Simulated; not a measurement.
# Simulated STM of Cu(110) with every second atom of each close-packed row removed, part 2 of 3

What would an STM show on Cu(110) with every second atom of each close-packed row removed at several biases?

Plane-wave DFT, LDA, built-in PAW (the session's first sound run).

So far, work function, upper face (eV): step 2 (relaxation) 4.72.

## (3) Images and spectra

This step: plane-wave DFT, LDA, built-in PAW; Tersoff-Hamann images.

In the Tersoff-Hamann model the current follows the density of the states between the Fermi level and the bias, at the tip's place. That density is a faint tail, so the mesh is dense, empty bands are added and converged tightly, and narrow windows give the spectrum.

Input file input.yaml:

```yaml
crystal:
  lattice:
    - [3.61, 0.0, 0.0]
    - [0.0, 5.1053109602, 0.0]
    - [0.0, 0.0, 22.1053109602]
  atoms:
    - { symbol: Cu, position: [0.0, 0.0, 0.384522978] }
    - { symbol: Cu, position: [0.0, 0.5, 0.384522978] }
    - { symbol: Cu, position: [0.5, 0.25, 0.442261489] }
    - { symbol: Cu, position: [0.5, 0.75, 0.442261489] }
    - { symbol: Cu, position: [0.0, 0.0, 0.4936729445] }
    - { symbol: Cu, position: [0.0, 0.5, 0.4995315179] }
    - { symbol: Cu, position: [0.5, 0.2479856998, 0.5512029644] }
    - { symbol: Cu, position: [0.5, 0.7520143002, 0.5512029644] }
    - { symbol: Cu, position: [0.0, 0.0, 0.5978536769] }
kpoints:
  mp_grid: { grid: [16, 12, 1] }
hamiltonian:
  xc: lda
scf:
  occupations: { method: fermi_dirac, width: 0.05 }
  convergence: { dr2_threshold: 1.0e-09 }
  n_extra_bands: 20
efield:
  axis: 3
  dipole_correction: true
  ramp_position: 0.97
  ramp_width: 0.06
output:
  band_densities:
    - { e_range: [-0.1, 0] }
    - { e_range: [-0.5, 0] }
    - { e_range: [-1.0, 0] }
    - { e_range: [0, 0.1] }
    - { e_range: [0, 0.5] }
    - { e_range: [0, 1.0] }
    - { e_range: [-2.0, -1.8] }
    - { e_range: [-1.8, -1.6] }
    - { e_range: [-1.6, -1.4] }
    - { e_range: [-1.4, -1.2] }
    - { e_range: [-1.2, -1.0] }
    - { e_range: [-1.0, -0.8] }
    - { e_range: [-0.8, -0.6] }
    - { e_range: [-0.6, -0.4] }
    - { e_range: [-0.4, -0.2] }
    - { e_range: [-0.2, 0.0] }
    - { e_range: [0.0, 0.2] }
    - { e_range: [0.2, 0.4] }
    - { e_range: [0.4, 0.6] }
    - { e_range: [0.6, 0.8] }
    - { e_range: [0.8, 1.0] }
    - { e_range: [1.0, 1.2] }
    - { e_range: [1.2, 1.4] }
    - { e_range: [1.4, 1.6] }
    - { e_range: [1.6, 1.8] }
    - { e_range: [1.8, 2.0] }
  band_residual_tolerance: 0.0001
  dos: { projected: true, e_range: [-5, 4] }
  write_potential: true
  write_density: true
  volumetric_format: npy
```

Started as:

```sh
$ dft run input.yaml --threads 4 --pin off --max-ram 6144MiB --backend cpu --events-out ev --progress --plain --runs-dir out
```

Numbers of over 12 decimals in the logs are rounded to 6 here.

The program printed:

```text
[...]
Crystal: 9 atoms, lattice volume = 407.405 Å³
Basis set: ecut = 420 eV, 7957 PW (Γ)
Bands: 106, of which v1, the nominal top of the filled ones, is band 86 counted from 1 (85 counted from 0)
Symmetry: 4 space group operations
[...]
k-points: 63 of 192
[...]
SCF iter   1: F=—  HF=-58996.102434 eV  |F-HF|=—  |Δ(HF+E_count)|=         —  Δρ=1.14e-2  dr2=3.81e-1  ethr=1.77e-3  p=0.003 e·Å  D=1.11e-3 V/Å  ΔV_dip=-0.02 eV  dr2_dipole=1.63e-3  V_vac-E_F(+/−)=4.59/4.61 eV  ⟨swp⟩=8.2  Hψ=30089  notcnv=0  defer=379
[...]
SCF iter  14: F=-58996.036598 eV  HF=-58996.036598 eV  |F-HF|=1.36e-9  |Δ(HF+E_count)|=   5.15e-9  Δρ=3.01e-7  dr2=2.04e-10  ethr=1.00e-12  p=0.005 e·Å  D=2.33e-3 V/Å  ΔV_dip=-0.05 eV  dr2_dipole=2.44e-12  V_vac-E_F(+/−)=4.76/4.81 eV  ⟨swp⟩=20.2  Hψ=31766  notcnv=0
SCF 1 converged in 14 iterations: F = -58996.036598 eV  dr2 = 2.04e-10
[...]
SCF converged after 14 iterations
Free energy (F): -58996.036598 eV
[...]
Internal energy: -58996.010261 eV  (E = F + TS)
E sigma→0 (E₀):  -58996.023430 eV
Entropy (-TS):   -0.026337 eV (-2.926 meV/atom)
Fermi energy:    0.749096 eV
Dipole field:    D = 0.002330 V/Å  (p = 0.005245 e·Å, saw-weighted, corrected)
Work function:   Φ+ = 4.7595 eV   Φ− = 4.8110 eV
[...]
--- Band table (eV; the first three rows and the last of 63) ---
  k-point 0: bands = [... 82 lower, -0.4497, -0.1225, 0.7735, 0.7882, 1.8443, 2.0603, 2.1693, 3.4985, ... 16 higher]
  k-point 1: bands = [... 82 lower, -0.4594, -0.1182, 0.1862, 1.1644, 1.5309, 2.1244, 2.7373, 3.5821, ... 16 higher]
  k-point 2: bands = [... 82 lower, -0.4780, -0.3061, -0.0661, 0.4599, 2.1149, 2.4971, 2.8177, 3.8230, ... 16 higher]
  k-point 62: bands = [... 82 lower, -0.3042, -0.2300, -0.1970, 0.8631, 1.1141, 1.3763, 1.7535, 3.2793, ... 16 higher]
--- Band densities, each state counted as filled ---
  window                                       electrons  max residual (eV)  cut levels
  e_range: [-0.1, 0]                            0.270833             4.3e-6           0
  e_range: [-0.5, 0]                            1.614583             4.3e-6           0
  e_range: [-1, 0]                              3.156250             4.3e-6           0
  e_range: [0, 0.1]                             0.395833             1.2e-5           0
  e_range: [0, 0.5]                             1.447917             3.1e-5           0
  e_range: [0, 1]                               2.885417             3.1e-5           0
  e_range: [-2, -1.8]                           7.770833             2.3e-6           1
  e_range: [-1.8, -1.6]                        10.145833             2.3e-6           1
  e_range: [-1.6, -1.4]                         8.322917             2.5e-6           0
  e_range: [-1.4, -1.2]                         2.770833             2.6e-6           0
  e_range: [-1.2, -1]                           0.864583             1.6e-6           0
  e_range: [-1, -0.8]                           0.500000             2.6e-6           0
  e_range: [-0.8, -0.6]                         0.666667             7.8e-7           0
  e_range: [-0.6, -0.4]                         0.770833             7.6e-7           0
  e_range: [-0.4, -0.2]                         0.604167             2.8e-6           0
  e_range: [-0.2, 0]                            0.614583             4.3e-6           0
  e_range: [0, 0.2]                             0.625000             2.2e-5           0
  e_range: [0.2, 0.4]                           0.541667             3.1e-5           0
  e_range: [0.4, 0.6]                           0.531250             3.1e-5           0
  e_range: [0.6, 0.8]                           0.510417             2.7e-5           0
  e_range: [0.8, 1]                             0.677083             2.6e-5           0
  e_range: [1, 1.2]                             0.562500             1.6e-5           0
  e_range: [1.2, 1.4]                           0.416667             3.4e-5           0
  e_range: [1.4, 1.6]                           0.697917             2.4e-5           0
  e_range: [1.6, 1.8]                           0.645833             2.2e-5           0
  e_range: [1.8, 2]                             0.750000             2.0e-5           0
```

Wall time 2.4 min (4 threads of Arm Neoverse V1, shared host); peak memory 2.9 GiB.

In the SCF lines HF is the Harris–Foulkes energy and dr2 the Hartree energy of the density residual, in eV; the loop may stop once dr2 is under the threshold and the program's other checks hold. Hψ counts applications of the Hamiltonian.

Numbers from this step:

* energy at zero smearing: -58996.0234 eV
* work function, upper face: 4.760 eV
* work function, lower face: 4.811 eV
* dipole along the normal: 0.005245 e·Å
* decay constant at -0.1 V: 1.240 Å⁻¹
* decay constant at -0.5 V: 1.222 Å⁻¹
* decay constant at -1 V: 1.216 Å⁻¹
* decay constant at +0.1 V: 1.247 Å⁻¹
* decay constant at +0.5 V: 1.240 Å⁻¹
* decay constant at +1 V: 1.231 Å⁻¹
* step between the vacuum levels: -0.05150 eV

Tip height over the top atom over a1 and a2. Constant current at the density 1.586e-05 e/Å^3, sample bias +0.1 V.

Ten even steps from '0' (2.33 Å) to '9' (3.26 Å):
```
9999999999999999999999999
9999999999999999999999999
8888888888888888888888888
7777777777777777777777777
6666666666666666666666666
4444444444444444444444444
2222223333333333333322222
0001111111222222111111100
0000000111111111111000000
0001111111222222111111100
2222223333333333333322222
4444444444444444444444444
6666666666666666666666666
7777777777777777777777777
8888888888888888888888888
9999999999999999999999999
9999999999999999999999999
9999999999999999999999999
```
Columns: a1 from 0 to 0.96; rows upwards: a2 from 0 to 0.944.

Tip height over the top atom over a1 and a2. Constant current at the density 4.689e-05 e/Å^3, sample bias +0.5 V.

Ten even steps from '_' (2.61 Å) to '@' (3.20 Å):
```
@@@@@@@@@@@@@@@@@@@@@@@@@@@@@@@@@@@@@@@@@@@@@@@@@@
@@@@@@@@@@@@@@@@%%%%%%%%%%%%%%%%%%%%@@@@@@@@@@@@@@
%%%%%%%%%%%%%%%%%%%%%%%%%%%%%%%%%%%%%%%%%%%%%%%%%%
################********************##############
++++++++++++++++++++++++++++++++++++++++++++++++++
------------------================----------------
....::::::::::::::::::::::::::::::::::::::::::::..
____________............................__________
__________________................________________
____________............................__________
....::::::::::::::::::::::::::::::::::::::::::::..
------------------================----------------
++++++++++++++++++++++++++++++++++++++++++++++++++
################********************##############
%%%%%%%%%%%%%%%%%%%%%%%%%%%%%%%%%%%%%%%%%%%%%%%%%%
@@@@@@@@@@@@@@@@%%%%%%%%%%%%%%%%%%%%@@@@@@@@@@@@@@
@@@@@@@@@@@@@@@@@@@@@@@@@@@@@@@@@@@@@@@@@@@@@@@@@@
@@@@@@@@@@@@@@@@@@@@@@@@@@@@@@@@@@@@@@@@@@@@@@@@@@
```
Columns: a1 from 0 to 0.96; rows upwards: a2 from 0 to 0.944.

Tip height over the top atom over a1 and a2. Constant current at the density 2.574e-06 e/Å^3, sample bias +1 V.

Values in Å, 12 rows by 16 columns, each cell a mean:
```
4.62 4.62 4.62 4.62 4.63 4.63 4.63 4.63 4.63 4.63 4.63 4.63 4.63 4.62 4.62 4.62
4.58 4.58 4.58 4.58 4.59 4.59 4.59 4.59 4.59 4.59 4.59 4.59 4.59 4.58 4.58 4.58
4.49 4.49 4.50 4.50 4.51 4.51 4.51 4.52 4.52 4.52 4.51 4.51 4.50 4.50 4.50 4.49
4.40 4.41 4.41 4.42 4.42 4.43 4.44 4.44 4.44 4.44 4.44 4.43 4.42 4.41 4.41 4.41
4.30 4.30 4.31 4.32 4.33 4.34 4.35 4.35 4.35 4.35 4.34 4.34 4.32 4.31 4.30 4.30
4.25 4.25 4.26 4.27 4.29 4.30 4.31 4.32 4.32 4.31 4.31 4.30 4.28 4.27 4.26 4.25
4.28 4.28 4.29 4.30 4.31 4.33 4.33 4.34 4.34 4.34 4.33 4.32 4.31 4.30 4.29 4.28
4.36 4.36 4.37 4.37 4.38 4.39 4.40 4.40 4.40 4.40 4.40 4.39 4.38 4.37 4.36 4.36
4.47 4.47 4.48 4.48 4.49 4.49 4.49 4.50 4.50 4.50 4.49 4.49 4.48 4.48 4.48 4.47
4.55 4.55 4.55 4.56 4.56 4.56 4.56 4.57 4.57 4.56 4.56 4.56 4.56 4.55 4.55 4.55
4.61 4.61 4.62 4.62 4.62 4.62 4.62 4.62 4.62 4.62 4.62 4.62 4.62 4.62 4.61 4.61
4.63 4.63 4.64 4.64 4.64 4.64 4.64 4.64 4.64 4.64 4.64 4.64 4.64 4.64 4.63 4.63
```
Columns: a1 from 0 to 0.96; rows upwards: a2 from 0 to 0.944.

Tip height over the top atom over a1 and a2. Constant current at the density 2.247e-06 e/Å^3, sample bias -0.5 V.

Ten even steps from '0' (4.25 Å) to '9' (4.66 Å):
```
9999999999999999999999999
9999988888888888888889999
8888887777777777777788888
7766666666666666666666667
5555555544444444445555555
3333333333333333333333333
2211111111111111111111112
0000000000000000000000000
0000000000000000000000000
0000000000000000000000000
2211111111111111111111112
3333333333333333333333333
5555555544444444445555555
7766666666666666666666667
8888887777777777777788888
9999988888888888888889999
9999999999999999999999999
9999999999999999999999999
```
Columns: a1 from 0 to 0.96; rows upwards: a2 from 0 to 0.944.

Density over a1 and a2. Constant height 4.5 Å over the top atom, sample bias -0.5 V.

Ten even steps from '0' (1.27 × 1e-6 e/Å³) to '9' (3.40 × 1e-6 e/Å³):
```
9999999888888888888999999
8888888877777777778888888
7777766666666666666667777
5555555554444444455555555
3333333333333333333333333
2222222222211112222222222
1111111100000000001111111
0000000000000000000000000
0000000000000000000000000
0000000000000000000000000
1111111100000000001111111
2222222222211112222222222
3333333333333333333333333
5555555554444444455555555
7777766666666666666667777
8888888877777777778888888
9999999888888888888999999
9999999998888888899999999
```
Columns: a1 from 0 to 0.96; rows upwards: a2 from 0 to 0.944.

Table of local density of states 4 A over the top atom by energy, zero at the Fermi level; values in e/(Å³ eV):

```
energy (eV)  mean over the cell  over Cu (atom 9)
      -1.90              4.9e-6            7.3e-6
      -1.70              4.0e-6            5.8e-6
      -1.50              2.2e-6            3.2e-6
      -1.30              1.5e-6            3.9e-6
      -1.10              1.5e-6            2.6e-6
      -0.90              1.2e-5            1.8e-5
      -0.70              1.4e-5            2.1e-5
      -0.50              1.6e-5            2.4e-5
      -0.30              1.4e-5            2.3e-5
      -0.10              1.4e-5            2.3e-5
      -0.05              5.3e-6            7.1e-6
       0.05              1.4e-5            2.3e-5
       0.10              1.0e-5            1.7e-5
       0.30              7.9e-6            1.2e-5
       0.50              8.1e-6            9.2e-6
       0.70              7.7e-6            1.1e-5
       0.90              1.0e-5            1.6e-5
       1.10              1.0e-5            1.5e-5
       1.30              4.5e-5            6.9e-5
       1.50              1.5e-4            2.1e-4
       1.70              1.0e-4            1.4e-4
       1.90              1.5e-4            2.1e-4
```

States from 0 to 1 eV. Planar mean of the window's density against height over the top atom:

```
height over the top atom (Å)  planar mean of the window's density (e/Å³)
                        1.50                                     0.00289
                        1.75                                     0.00174
                        2.00                                     0.00101
                        2.25                                      5.8e-4
                        2.50                                      3.3e-4
                        2.75                                      1.8e-4
                        3.00                                      1.0e-4
                        3.25                                      5.6e-5
                        3.50                                      3.0e-5
                        3.75                                      1.6e-5
                        4.00                                      8.9e-6
                        4.25                                      4.8e-6
                        4.50                                      2.6e-6
                        4.75                                      1.4e-6
                        5.00                                      7.4e-7
                        5.25                                      4.0e-7
                        5.50                                      2.1e-7
                        5.75                                      1.1e-7
                        6.00                                      6.1e-8
                        6.25                                      3.3e-8
                        6.50                                      1.8e-8
                        6.75                                      9.6e-9
                        7.00                                      5.2e-9
```

Projected DOS per atom over height of the atomic layer and energy from the Fermi level. Layers: Cu2 Cu2 Cu2 Cu2 Cu from below.

Ten even steps from '0' (0.0 states/eV) to '9' (7.2 states/eV), each cell a mean:
```
00000
00000
00000
00000
00000
00000
00000
00000
00000
00000
00000
00000
00001
95459
74457
53344
45454
34343
13231
13321
02310
01100
```
Columns: height of the atomic layer (Å) from 8.5 to 13.2 (not evenly spaced); rows upwards: energy from the Fermi level (eV) from -4.97 to 3.92.

Band density in the cb plane at fractional x = 0.000, with atoms of Cu within 0.2 Å of it.

Values in units of 1e-2 Å⁻³, 8 rows by 16 columns, each cell a mean:
```
0.0 0.0 0.0 0.0 0.0 0.1 0.8 0.1 0.7 0.3 0.3 0.7 0.1 0.0 0.0 0.0
0.0 0.0 0.0 0.0 0.0 0.1 0.2 0.1 0.1 0.1 0.1 0.1 0.0 0.0 0.0 0.0
0.0 0.0 0.0 0.0 0.0 0.1 0.2 0.1 0.1 0.1 0.1 0.0 0.0 0.0 0.0 0.0
0.0 0.0 0.0 0.0 0.0 0.2 1.8 0.1 1.0 0.9 0.1 0.0 0.0 0.0 0.0 0.0
0.0 0.0 0.0 0.0 0.0 0.2 0.9 0.1 0.5 0.5 0.1 0.0 0.0 0.0 0.0 0.0
0.0 0.0 0.0 0.0 0.0 0.1 0.2 0.1 0.1 0.1 0.1 0.1 0.0 0.0 0.0 0.0
0.0 0.0 0.0 0.0 0.0 0.1 0.2 0.1 0.1 0.1 0.1 0.1 0.0 0.0 0.0 0.0
0.0 0.0 0.0 0.0 0.0 0.2 1.6 0.1 1.4 0.5 0.5 1.4 0.1 0.0 0.0 0.0
```
Columns run along c (16.0 Å, from fractional 0.10 to 0.82 of the cell), rows up along b (5.1 Å). Atoms in or near the plane, at fractional coordinates: Cu at (0.38, 0.00), Cu at (0.38, 0.50), Cu at (0.49, 0.00), Cu at (0.50, 0.50), Cu at (0.60, 0.00).

Band density in the cb plane at fractional x = 0.000, with atoms of Cu within 0.2 Å of it.

Values in Å⁻³, 8 rows by 16 columns, each cell a mean:
```
0.00 0.00 0.00 0.00 0.00 0.02 0.06 0.01 0.07 0.03 0.02 0.06 0.01 0.00 0.00 0.00
0.00 0.00 0.00 0.00 0.00 0.01 0.01 0.01 0.01 0.01 0.00 0.01 0.00 0.00 0.00 0.00
0.00 0.00 0.00 0.00 0.00 0.01 0.01 0.00 0.01 0.01 0.00 0.00 0.00 0.00 0.00 0.00
0.00 0.00 0.00 0.00 0.00 0.01 0.11 0.01 0.06 0.06 0.00 0.00 0.00 0.00 0.00 0.00
0.00 0.00 0.00 0.00 0.00 0.01 0.06 0.01 0.03 0.03 0.00 0.00 0.00 0.00 0.00 0.00
0.00 0.00 0.00 0.00 0.00 0.01 0.01 0.00 0.01 0.01 0.00 0.00 0.00 0.00 0.00 0.00
0.00 0.00 0.00 0.00 0.00 0.01 0.01 0.01 0.01 0.01 0.01 0.01 0.01 0.00 0.00 0.00
0.00 0.00 0.00 0.00 0.00 0.03 0.13 0.01 0.13 0.06 0.05 0.12 0.01 0.00 0.00 0.00
```
Columns run along c (16.0 Å, from fractional 0.10 to 0.82 of the cell), rows up along b (5.1 Å). Atoms in or near the plane, at fractional coordinates: Cu at (0.38, 0.00), Cu at (0.38, 0.50), Cu at (0.49, 0.00), Cu at (0.50, 0.50), Cu at (0.60, 0.00).

Band density in the cb plane at fractional x = 0.000, with atoms of Cu within 0.2 Å of it.

Ten steps, logarithmic in the rise over the least value, from '0' (0.00 × 1e-1 Å⁻³) to '9' (8.58 × 1e-1 Å⁻³), each cell a mean:
```
00000000000011345863124786313677542100000000
00000000000001232431112342111233332100000000
00000000000001222221111111111112221000000000
00000000000001122221111111111111110000000000
00000000000001222221111222211111100000000000
00000000000001233542112455311110000000000000
00000000000001235873112687421100000000000000
00000000000001234763112576321100000000000000
00000000000001223331111233211111000000000000
00000000000001222221111111111111110000000000
00000000000001222221111111111112211000000000
00000000000001222221111221111122321100000000
00000000000011234652123564212455432100000000
00000000000012346984125898413798642100000000
```
Columns run along c (16.0 Å, from fractional 0.10 to 0.82 of the cell), rows up along b (5.1 Å). Atoms in or near the plane, at fractional coordinates: Cu at (0.38, 0.00), Cu at (0.38, 0.50), Cu at (0.49, 0.00), Cu at (0.50, 0.50), Cu at (0.60, 0.00).

By hand: a state at energy E under a flat barrier decays with κ = 0.512 √(barrier in eV) Å⁻¹. For the window at +0.1 V the mean barrier is 4.76 − (+0.05) = 4.71 eV, so κ = 1.11 Å⁻¹ for states at the zone centre; the fit gives 1.25 Å⁻¹. It is larger, as for states with momentum along the surface, which decay faster.

Over the biases and setpoints the corrugation runs from 0.22 to 0.93 Å.

(Continued in part 3 of 3.)

[Logs are printed without paths, hosts, clocks, repeated set-up lines and the standing remarks that a program may print on its own settings, such as how far it seeks lower states.]

[Hosts, paths, dates, database ids (printed as entryN), source tags and the programs' standing remarks are cut or masked in the printed files.]
